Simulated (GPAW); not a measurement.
Planning a run of GPAW 26.7.0 on SrCl2 (2H monolayer). The input:

```python
import json
import numpy as np
from gpaw.mpi import world
from gpaw.response.g0w0 import G0W0

gw = G0W0('full.gpw',
    filename='gw',
    kpts=[0, 2, 6],
    bands=(10, 14),
    ecut=80.0,
    truncation='2D',
    integrate_gamma='sphere',
    q0_correction=True,
    frequencies={'type': 'nonlinear', 'domega0': 0.15, 'omega2': 15.0},
    eta=0.1,
    nblocksmax=True,
    ecut_extrapolation=True)
gw.calculate()
res = {mode: {k: v for k, v in r.items() if k != 'sigma_eskwn'}
       for mode, r in gw.all_results.items()}

if world.rank == 0:
    with open('result.json', 'w') as f:
        json.dump(res, f, default=lambda x: x.tolist())
```

```sh
mpirun -n 4 gpaw python run.py
```

The stored states that it reads are on a 6×6×1 mesh. The cell holds 3 atoms: 1 Sr and 2 Cl. Its edges and angles: a = 4.067 Å, b = 4.067 Å, c = 14.700 Å, α = 90.0°, β = 90.0°, γ = 120.0°. Vacuum lies along c.

**Question.** Estimate wall time and host memory on 4 MPI ranks of Arm Neoverse V2, shared host.

It took 7 min; on shared hardware allow 3.5 min to 14 min. Peak host memory was 3.9 GiB.

The screening grows as filled bands × empty bands × pairs of k points, times the square of the screening basis for the matrix.

[Paths, hosts, dates, memory and timing lines, banners, echoed tables and standing remarks are left out of the program output.]

[Logs are printed without paths, hosts, clocks, repeated set-up lines and the standing remarks that a program may print on its own settings, such as how far it seeks lower states.]

[Runs of the session that timed out or met a known fault of the program may be left out.]

[Hosts, paths, dates, database ids (printed as entryN), source tags and the programs' standing remarks are cut or masked in the printed files.]
